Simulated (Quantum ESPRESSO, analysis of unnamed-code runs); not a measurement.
# Deuterium shift, force constant and effective counter-mass of the hydrogen stretch mode in the boron–hydrogen complex in silicon

Hydrogen that enters boron-doped silicon can bind to the boron and switch off the acceptor. The complex betrays itself by an infrared line far above the vibrations of the crystal, and the usual proof that hydrogen causes such a line is to replace it by deuterium and look for the shifted line. The calculation below takes a computed hydrogen mode and asks how stiff the spring is, how much mass recoils against the hydrogen, and where the deuterium line should lie. This first attempt contains an error, which is found and corrected further on.

## Two masses on one spring

Let the hydrogen, mass $m$, vibrate along one direction against an effective mass $\chi M$ standing for everything that recoils. $M$ is the mass of the nearest neighbour, boron. With a harmonic spring $k$ and no other forces, the equations of motion give

$$\omega^2=k\left(\frac1m+\frac1{\chi M}\right).$$

The centre of mass stays at rest, so the amplitudes are inversely proportional to the masses. The hydrogen's share of the squared mass-weighted amplitude is therefore

$$p=\frac{\chi M}{m+\chi M},\qquad \chi M=\frac{p\,m}{1-p}.$$

The electrons set the force constants, and in the Born–Oppenheimer approximation these don't depend on the isotope. If $\chi M$ is also kept fixed, which is a further approximation,

$$\tilde\nu_2=\tilde\nu_1\sqrt{\frac{1/m_2+1/\chi M}{1/m_1+1/\chi M}}.$$

A rigid cage is the limit $\chi\to\infty$; a free boron–hydrogen molecule has $\chi=1$.

| quantity | symbol | value | unit | origin |
| --- | --- | --- | --- | --- |
| local mode | $\tilde\nu_1$ | 1877.0 | cm⁻¹ | computed [1] |
| highest mode carried mainly by host atoms among the displaced ones | $\tilde\nu_h$ | 373.5 | cm⁻¹ | computed [1] |
| share of the squared mass-weighted amplitude on the H atom | $p$ | 0.984 | – | computed [1] |
| its mass in the calculation | $m_1$ | 1.0080 | u | tabulated atomic mass |
| mass of the new isotope | $m_2$ | 2.0141 | u | tabulated isotope mass |
| mass of a nearest neighbour, B (1 within 12 % of the shortest distance) | $M$ | 10.81 | u | tabulated atomic mass |
| shortest distance to a neighbour | $d$ | 1.342 | Å | computed [2] |

[1] Computed: Quantum ESPRESSO 7.5, plane-wave DFT, PBE, GBRV 1.5 PBE potentials; harmonic modes of the atoms near the defect from central differences of forces, the other atoms held.

[2] Computed: Quantum ESPRESSO 7.5, plane-wave DFT, PBE, GBRV 1.5 PBE potentials; relaxation of all atoms of a defect supercell at fixed charge in a uniform background.

Constants: $u$ = 1.6605×10⁻²⁷ kg; $c$ = 2.9979×10⁸ m/s.

## Counter-mass and spring

The computed share gives

$$\chi M=\frac{0.984\times1.0080}{1-0.984}=62.0\ \text{u},\qquad \chi=\frac{62.0}{10.81}=5.74.$$

Since $1-p$ is small, the rounding of $p$ alone leaves a doubt of about 3 % in this mass. The reduced mass hardly notices:

$$\mu=\frac{1.0080\times62.0}{1.0080+62.0}=0.9919\ \text{u}.$$

With a factor of 100 to turn cm⁻¹ into m⁻¹, the force constant is

$$k=\mu u\,(2\pi c\cdot100\,\tilde\nu_1)^2$$

$$k=0.9919\times1.6605\times10^{-27}\times\left(2\pi\times2.9979\times10^{8}\times100\times1877.0\right)^2=206\ \text{N/m}.$$

The unit is kg/s², which is N/m.

## The deuterium line

With the counter-mass from the share,

$$\tilde\nu_2=1877.0\sqrt{\frac{1/2.0141+1/62.0}{1/1.0080+1/62.0}}=1338.4\ \text{cm}^{-1}.$$

For the rigid cage only the light mass matters, and the line moves in inverse proportion to it:

$$\tilde\nu_2^{(0)}=1877.0\times\frac{1.0080}{2.0141}=939.39\ \text{cm}^{-1}.$$

This can't be right. A counter-mass of 62.0 u is some thirty times that of deuterium, so the cage is already nearly rigid, yet making it fully rigid has lowered the line by another 400 cm⁻¹.

The force constant shows where the fault lies. Doubling the mass while halving the frequency would halve $k=m\omega^2$, although the spring was assumed unchanged. The inverse mass fixes $\omega^2$, not $\omega$, and the square root was left out. For a small change of mass, the faulty rule doubles the relative shift; for the step to deuterium it gives a drop of one half where a spring allows about 30 %. Corrected,

$$\tilde\nu_2^{(0)}=1877.0\sqrt{\frac{1.0080}{2.0141}}=1327.9\ \text{cm}^{-1}.$$

This now lies a little below the value for the finite counter-mass, as it should. The opposite limit, the free molecule, gives

$$\tilde\nu_2^{(1)}=1877.0\sqrt{\frac{1.0080\,(2.0141+10.81)}{2.0141\,(1.0080+10.81)}}=1383.2\ \text{cm}^{-1}.$$

The ratio of the hydrogen line to the deuterium line, with the counter-mass from the share, is $1877.0/1338.4=1.402$, just below $\sqrt2$.

| quantity | by hand | reference | unit | hand value less reference |
| --- | --- | --- | --- | --- |
| counter-mass from the share against the dynamical matrix with the new mass | 1338.4 | 1339.1 (a) | cm⁻¹ | −0.70 |
| rigid cage against the dynamical matrix with the new mass | 1327.9 | 1339.1 (a) | cm⁻¹ | −11 |
| free diatomic against the dynamical matrix with the new mass | 1383.2 | 1339.1 (a) | cm⁻¹ | +44 |

(a) Full calculation, as in [1].

## What the comparison shows

The reference is the same computed dynamical matrix, solved again with the deuterium mass. It tests the treatment of the masses, not the force constants or the harmonic approximation.

The rigid cage falls 11 cm⁻¹ short because it leaves out the recoil. The free molecule overshoots by 44 cm⁻¹ because it lets the light boron take all of it. The counter-mass from the share comes within 0.70 cm⁻¹. Rounding of $p$ can explain roughly half of that. A likely cause of the rest is that the deuterium mode lies closer to the host vibrations, so the neighbours respond more strongly than a fixed $\chi M$ allows. This raises the reference, which is the sign found.

## What the 62.0 u means

It would be wrong to picture nearly six boron atoms. Let the hydrogen be tied to atoms $i$ by springs $k_i$ that add up to $k$. Far above the host vibrations each atom responds almost freely, $M_i\omega^2x_i\approx-k_ix_\mathrm{H}$, while $m\omega^2\approx k$. Adding up the mass-weighted squares gives

$$\frac1{\chi M}\approx\sum_i\frac{(k_i/k)^2}{M_i}.$$

Hydrogen in this complex is known to sit near the bond centre between boron and one silicon atom, bonded mainly to the silicon, even though boron is the nearest atom here. So $k$ is the stiffness of the whole site, not of a boron–hydrogen bond. If these two neighbours carried all of $k$ and both moved, the sum could give at most their combined mass, roughly 39 u. The larger value means that further atoms share the force, or that some of it falls on atoms held fixed in the calculation, which count as infinitely heavy. In the second case a fully mobile lattice would have a smaller counter-mass and a somewhat smaller line ratio, an error that the reference shares.

## Where the formula holds

The model needs a light impurity whose line stays well above the host vibrations. Deuterium meets this: the highest host-like mode of the displaced atoms is at 373.5 cm⁻¹, and silicon's full phonon band, though it reaches higher, also ends far below the line. For a heavier impurity with a mode near or inside that band, the dynamical matrix of a large crystal region must take over.

The motion must also be nearly harmonic. Hydrogen's wider zero-point motion usually lowers its stretch line more than deuterium's, so a measured ratio should be smaller than the harmonic one. In this complex the deuterium stretch is also known to resonate with an overtone of a boron vibration, which shifts the line in a way no harmonic model contains. Both effects call for an anharmonic vibrational calculation. An error of a few per cent in the computed hydrogen frequency, common at this level of theory, passes in proportion to the deuterium line and doubled to $k$.

Finally, the formula describes an isolated complex at low temperature. On warming, coupling to lattice vibrations shifts and broadens the line, then the hydrogen hops between the equivalent bonds around the boron, and in the end the complex breaks up. At very high doping, neighbouring defects strain the site and spread the line, and a distribution of local environments replaces the single spring.

Measured cost of this study's runs, whether or not they are used above (Quantum ESPRESSO's pw.x, PBE, cutoff 517 eV), all on 4 MPI ranks of Arm Neoverse V1, shared host:

| run | formula | atoms | k-mesh | runs | wall time |
| --- | --- | --- | --- | --- | --- |
| cell relaxation | Si | 2 | 7×7×7 | 1 | 7 s |
| relaxation of atoms | Si63BH | 65 | – | 1 | 12 min |
| SCF | Si63BH | 65 | – | 36 | 43 to 50 s each |
